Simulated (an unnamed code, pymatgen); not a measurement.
**Indexing a powder pattern**

The list is the powder pattern of one crystalline phase, taken with neutrons of λ = 1.594 Å. It contains Ge, Ga, Mg and H.

The pattern is calculated, not measured: kinematic powder neutron diffraction, constant wavelength, bound coherent scattering lengths of natural elements, Lorentz factor 1/(sin² θ cos θ), nuclear scattering alone (pymatgen; no thermal factor). In this Laue class inequivalent planes fall at the same angle; a line is named by one strong member, which may differ between radiations. Listed are lines of intensity 0.1 or more between 5° and 90°, the first 20.

```tsv
2θ (°)	I
19.038	33.2
26.883	5.6
33.151	100.0
38.629	5.4
47.484	35.6
47.691	55.0
51.604	31.5
55.408	1.5
59.134	36.8
59.489	2.7
62.807	14.4
66.445	16.9
69.578	30.7
75.905	2.0
79.116	49.9
79.427	10.9
82.831	3.1
85.674	12.5
88.431	15.2
88.583	47.1
```

Q: What are the crystal system, the lattice parameters and the possible space groups?

The lines index on hexagonal axes, where 1/d² = 4(h² + hk + k²)/(3a²) + l²/c². Least squares over the listed lines gives 4/(3a²) = 0.085065 and 1/c² = 0.043057 Å⁻².

```
2θ (°)  1/d² obs  hkl  1/d² calc
19.038   0.04305  001    0.04306
26.883   0.08507  100    0.08506
33.151   0.12812  011    0.12812
38.629   0.17222  002    0.17223
47.484   0.25519  110    0.25519
47.691   0.25729  102    0.25729
51.604   0.29825  111    0.29825
55.408   0.34026  200    0.34026
59.134   0.38331  201    0.38332
59.489   0.38751  003    0.38751
62.807   0.42743  112    0.42742
66.445   0.47258  103    0.47258
69.578   0.51248  022    0.51249
75.905   0.59545  210    0.59545
79.116   0.63851  121    0.63851
79.427   0.64271  113    0.64271
82.831   0.68891  004    0.68891
85.674   0.72777  203    0.72777
88.431   0.76559  300    0.76558
88.583   0.76768  212    0.76768
```

Cell: a = 3.9591 Å, c = 4.8193 Å; volume 65.4 Å³.

In the true structure no condition holds for general hkl: the lattice is primitive. The space group sets no further condition on zones or rows. Absences alone leave P3, P-3, P312, P321, P3m1, P31m, P-31m, P-3m1, P6, P-6, P6/m, P622, P6mm, P-6m2, P-62m and P6/mmm; intensities must choose among them.

The lines alone don't give the cell's content. In the model, 1 formula unit of MgGaGeH fills the cell, 16.4 Å³ a site, density 4.26 g/cm³.

Structure used (MgGaGeH, P3m1 (no. 156)):

```
site  atom    x    y       z
  1a    Ge    0    0  0.3923
  1b    Ga  1/3  2/3  0.5729
  1c    Mg  2/3  1/3  0.0451
  1b     H  1/3  2/3  0.9184
```

The structure is made up (other elements in a known structure type) and was relaxed with DFT (r2SCAN) in that symmetry; it need not be stable.

What the underlying runs cost (MgGaGeH), all on 4 threads of Arm Neoverse V2, shared host:

| program | run | level | atoms | k-mesh | cutoff | wall time |
| --- | --- | --- | --- | --- | --- | --- |
| pymatgen | neutron powder pattern | – | – | – | – | 1.2 s |
| unnamed code | cell relaxation | r2SCAN | 4 | 8×8×6 | 500 eV | 31 s |

[Logs are printed without paths, hosts, clocks, repeated set-up lines and the standing remarks that a program may print on its own settings, such as how far it seeks lower states.]

[A formula made up here can match a known compound.]
